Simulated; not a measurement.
# Bands by layer and vacuum level of the (110) face of bcc Ta (4-atom slab), part 2 of 3

Wanted: the bands by layer, the work function or ionisation potential, and valence spectra of the (110) face of bcc Ta (4-atom slab). Spin–orbit coupling is left out of the bands unless a step names it.

DFT, PBEsol, plane-wave PAW, scalar-relativistic; PAW set soft_1.

So far, work function, upper face (eV): step 2 (relaxation) 4.85.

## 3. Bands by layer (continued)

A(k,E), top over k along the path and E. Zero: Fermi level.

Ten even steps from '_' (0.00 eV⁻¹) to '@' (2.15 eV⁻¹), each cell a mean:
```
______==__..--++--**::..::____::::__::--==----==--..__::..__
==____::--::::::##==..----::____--::::::::++==::..::..::..==
::::____======++++::....__--..__..++====++..____..--==..--::
__--__..--++++****==++____..::__..==++++++::....++****==--__
--::----++----==++**==----::==::====--==++++==--++::..**::--
::--%%##++********::__....::--@@##++**++**%%==--..::==----::
..--****==--::====--::::....==**++--::--==--++--..--++++==..
####++====----::..--::::==##**====------::========++--::==##
::....::..::..____--..__..::........::..__..++##++--------::
__________________..::______________________..::--++++::____
____..____________..----::__________________....==**++==..__
::::....__________--==++--::::..__________..::--++::..--==::
++--::..________::..--==++==--::..________::..::______..::++
::::......____........::--::....::..____....::__________::::
::--::__::....::__....__..::--..__::....::....____________..
____..::__::::..::__________....__..::::......______________
____....________....__________..::________..________________
______..::____....______________....____::__________________
________..::::..________________..::::::....________________
____________..______________________..__..__________________
______________..__________________..________________________
__________....______________________....____________________
```
Columns: k along the path (Å⁻¹) from 0 to 5.91 (not evenly spaced); rows upwards: E (eV) from -7.7 to 2.03.

A(k,E), middle over k along the path and E. Zero: Fermi level.

Values in eV⁻¹, 12 rows by 16 columns, each cell a mean:
```
0.16 0.21 0.35 0.52 1.13 0.61 0.29 0.08 0.34 0.33 0.49 0.60 0.42 0.37 0.41 0.23
0.31 0.08 1.00 1.81 1.15 0.32 0.11 0.28 0.14 1.40 1.66 0.43 0.42 0.22 0.30 0.27
0.77 0.95 1.32 0.85 1.28 0.41 0.38 0.80 1.13 1.12 1.00 1.52 0.59 0.22 0.35 0.79
0.61 1.41 0.60 0.50 0.90 0.74 0.52 0.89 1.23 0.52 0.56 0.98 0.91 0.85 1.21 0.66
1.40 0.87 0.75 0.63 0.31 0.43 0.77 1.24 0.82 0.73 0.59 0.56 1.07 1.19 1.21 1.34
0.10 0.20 0.06 0.05 0.09 0.50 0.20 0.13 0.17 0.06 0.05 0.28 0.78 1.48 0.90 0.13
0.42 0.54 0.20 0.04 0.54 1.20 0.95 0.43 0.56 0.06 0.05 0.48 0.86 0.63 0.77 0.47
1.03 0.30 0.60 0.40 0.43 0.44 1.09 0.85 0.30 0.58 0.49 0.35 0.34 0.04 0.09 1.02
0.17 0.46 0.25 0.58 0.21 0.26 0.08 0.32 0.31 0.39 0.49 0.24 0.13 0.02 0.02 0.08
0.02 0.27 0.15 0.08 0.30 0.05 0.02 0.03 0.31 0.12 0.11 0.28 0.02 0.01 0.01 0.02
0.01 0.07 0.33 0.17 0.23 0.01 0.01 0.01 0.21 0.23 0.20 0.25 0.01 0.01 0.01 0.01
0.01 0.01 0.29 0.52 0.10 0.01 0.01 0.01 0.02 0.43 0.47 0.03 0.01 0.00 0.00 0.01
```
Columns: k along the path (Å⁻¹) from 0 to 5.91 (not evenly spaced); rows upwards: E (eV) from -7.7 to 2.03.

Peaks of A(k,E) at the labelled points: for each region the eleven nearest the zero at most, each over 6 % of that point's highest, and the highest may be left out; weight and spread sum the levels within three half widths or 0.3 eV, so near peaks share levels. Peaks of the spectral function, the first 40 of 103 rows:

```
point  weight on  E (eV)  A (1/eV)  weight near the peak  rms spread of levels (eV)
(½,0)      total    -4.2     6.429                     2                          0
(½,0)      total   -3.38     6.467                     2                          0
(½,0)      total   -1.48     7.574                     4                      0.109
(½,0)      total   -1.28     7.591                     4                      0.109
(½,0)      total    -0.1     6.473                     2                          0
(½,0)      total     1.3     6.418                     2                          0
(½,0)        top    -4.2     1.505                 0.463                          0
(½,0)        top   -3.38     2.594                 0.809                          0
(½,0)        top   -1.48     1.791                  1.16                      0.104
(½,0)        top   -1.28     2.622                  1.16                      0.104
(½,0)        top    -0.1     1.929                 0.594                          0
(½,0)        top     1.3     2.599                 0.812                          0
(½,0)     middle    -4.2     3.247                 1.021                          0
(½,0)     middle   -3.38     1.174                  0.35                          0
(½,0)     middle   -1.48     3.778                 1.594                      0.101
(½,0)     middle    -1.3     2.254                 1.594                      0.101
(½,0)     middle    -0.1     2.491                 0.773                          0
(½,0)     middle     1.3      1.17                  0.36                          0
    Γ      total   -4.54     3.329                     1                          0
    Γ      total   -1.64     3.463                     1                          0
    Γ      total   -1.24     3.536                     1                          0
    Γ      total   -0.58     3.763                     1                          0
    Γ      total   -0.18     6.749                     2                      0.003
    Γ      total    0.56     7.163                     4                      0.142
    Γ      total    0.82     7.169                     4                      0.142
    Γ      total    1.62     3.554                     1                          0
    Γ      total    2.06     3.473                     1                          0
    Γ        top   -4.54     0.684                 0.198                          0
    Γ        top   -1.64     0.837                  0.23                          0
    Γ        top   -1.24     1.326                 0.384                          0
    Γ        top   -0.58     1.494                 0.403                          0
    Γ        top   -0.18     2.643                 0.792                      0.003
    Γ        top    0.56     1.506                 1.005                      0.138
    Γ        top    0.82     2.139                 1.005                      0.138
    Γ        top    1.62     1.205                 0.339                          0
    Γ        top    2.06     1.392                 0.408                          0
    Γ     middle      -5     1.036                   0.3                          0
    Γ     middle   -4.54     1.852                  0.57                          0
    Γ     middle   -1.64      1.71                 0.516                          0
    Γ     middle   -1.24     0.835                 0.218                          0
```

The DOS has structure finer than the step of the table below, so its rows give means over 0.5 eV, whole bins alone (the curve runs from -9.38 to 1.82 eV). Peaks (eV: height): total -2.98: 4.58, -1.48: 7.31, -0.28: 6.61; Ta 5d -2.98: 3.82, -1.48: 7.04; Ta 6s -4.17: 1.10, -3.67: 0.938, -0.28: 0.705; Ta 6p* -0.17: 0.368, 0.42: 0.351, 0.82: 0.368, 1.32: 0.396.

* holds the states left over by the projection beside any projected weight of its own. The DOS by E, zero at the Fermi level; means over each step; values in states/eV/cell:

```
E (eV)    total    Ta 5d    Ta 6s   Ta 6p*
  -8.5        0        0        0        0
  -8.0  0.00166        0  0.00163   2.0e-5
  -7.5    0.125   6.5e-4    0.123  0.00181
  -7.0    0.213  0.00246    0.206  0.00445
  -6.5    0.310   0.0113    0.290  0.00833
  -6.0    0.486   0.0329    0.438   0.0146
  -5.5    0.525   0.0561    0.451   0.0176
  -5.0    0.808    0.169    0.614   0.0260
  -4.5     1.46    0.619    0.804   0.0364
  -4.0     2.42     1.49    0.883   0.0463
  -3.5     3.26     2.37    0.828   0.0616
  -3.0     4.08     3.36    0.634   0.0809
  -2.5     2.74     2.42    0.259   0.0623
  -2.0     2.06     1.93   0.0870   0.0460
  -1.5     6.16     5.90    0.131    0.126
  -1.0     5.97     5.48    0.315    0.177
  -0.5     6.26     5.39    0.597    0.274
   0.0     5.26     4.46    0.494    0.303
   0.5     3.53     2.88    0.325    0.325
   1.0     2.61     2.08    0.200    0.334
   1.5     2.79     2.32    0.178    0.289
```

This run's widths, added to any smearing of the DOS itself: Gaussian 0.45 eV, Lorentzian 0.2 eV plus 0.05 an eV of depth. The intensity by binding energy, zero at the Fermi level; values in % of the maximum within 13 eV:

```
binding energy (eV)  21.2 eV  100 eV  400 eV  1486.7 eV  8047.8 eV
               -1.0     2.96    3.04    3.01       2.98       3.08
               -0.5     7.88    8.12    7.99       7.90       8.15
                0.0     49.9    51.8    50.7       50.0       51.7
                0.5     93.1    96.7    94.2       92.9       95.2
                1.0     98.1    99.6    98.4       97.7       98.4
                1.5     90.7    89.0    90.5       91.0       90.8
                2.0     48.6    48.2    48.8       48.8       49.3
                2.5     46.3    46.3    47.1       47.1       48.8
                3.0     52.3    52.1    54.1       54.1       57.9
                3.5     40.6    41.1    43.2       43.0       48.4
                4.0     26.3    27.0    29.2       28.9       35.0
                4.5     14.1    15.3    16.8       16.4       22.2
                5.0     6.09    7.41    8.32       7.84       12.5
                5.5     3.10    4.23    4.90       4.49       8.26
                6.0     1.89    2.88    3.42       3.06       6.27
                6.5     1.20    1.92    2.32       2.06       4.41
                7.0    0.814    1.30    1.60       1.42       3.09
                7.5    0.600   0.895    1.08      0.974       2.00
                8.0    0.466   0.582   0.659      0.617       1.03
                8.5    0.380   0.434   0.473      0.453      0.650
                9.0    0.319   0.352   0.378      0.365      0.491
```

Maxima picked by a test of local sharpness, so broad peaks and shoulders can be missing; peaks within 0.45 eV of a curve's cut are left out. Valence peaks, by row:

```
photon energy (eV)  binding energy (eV)  height (% of the maximum within 13 eV)  main shell  its share (%)
              21.2                 2.95                                   52.47       Ta 5d           99.8
              21.2                  1.2                                     100       Ta 5d          99.88
               100                 2.95                                   52.31       Ta 5d          96.69
               100                 1.15                                     100       Ta 5d             99
               400                    3                                   54.25       Ta 5d           95.4
               400                  1.2                                     100       Ta 5d          98.76
              1487                    3                                    54.2       Ta 5d           96.5
              1487                 1.25                                     100       Ta 5d           99.1
              8048                    3                                   58.05       Ta 5d          88.24
              8048                  1.2                                     100       Ta 5d          96.67
```

From the Fermi level. Planar mean, electrostatic potential against z:

```
z (Å)  planar mean, electrostatic potential (eV)
  0.0                                       4.87
  0.5                                       4.87
  1.0                                       4.87
  1.5                                       4.87
  2.0                                       4.87
  2.5                                       4.87
  3.0                                       4.86
  3.5                                       4.85
  4.0                                       4.82
  4.5                                       4.72
  5.0                                       4.37
  5.5                                       3.29
  6.0                                      0.116
  6.5                                      -8.68
  7.0                                      -17.8
  7.5                                      -14.5
  8.0                                      -4.24
  8.5                                      -4.55
  9.0                                      -14.8
  9.5                                      -17.2
 10.0                                      -7.60
 10.5                                      -1.18
 11.0                                      -7.44
 11.5                                      -17.1
 12.0                                      -14.9
 12.5                                      -4.66
 13.0                                      -4.12
 13.5                                      -14.4
 14.0                                      -17.9
 14.5                                      -8.83
 15.0                                     0.0389
 15.5                                       3.27
 16.0                                       4.36
 16.5                                       4.72
 17.0                                       4.82
 17.5                                       4.85
 18.0                                       4.86
 18.5                                       4.87
 19.0                                       4.87
 19.5                                       4.87
 20.0                                       4.87
 20.5                                       4.87
```

Run time: 7.3 s on 4 threads of Arm Neoverse V2, shared host (SCF, states at listed k-points and DOS, PBEsol, Ta, 4 atoms, k-mesh 16×16×1, cutoff 420 eV).

[end of part 2 of 3]

[Logs are printed without paths, hosts, clocks, repeated set-up lines and the standing remarks that a program may print on its own settings, such as how far it seeks lower states.]

[Hosts, paths, dates, database ids (printed as entryN), source tags and the programs' standing remarks are cut or masked in the printed files.]

[Maps of the electrostatic potential energy from the program leave out the sawtooth potential of an applied field or a dipole correction, so their vacuum need not be flat; work functions include it.]
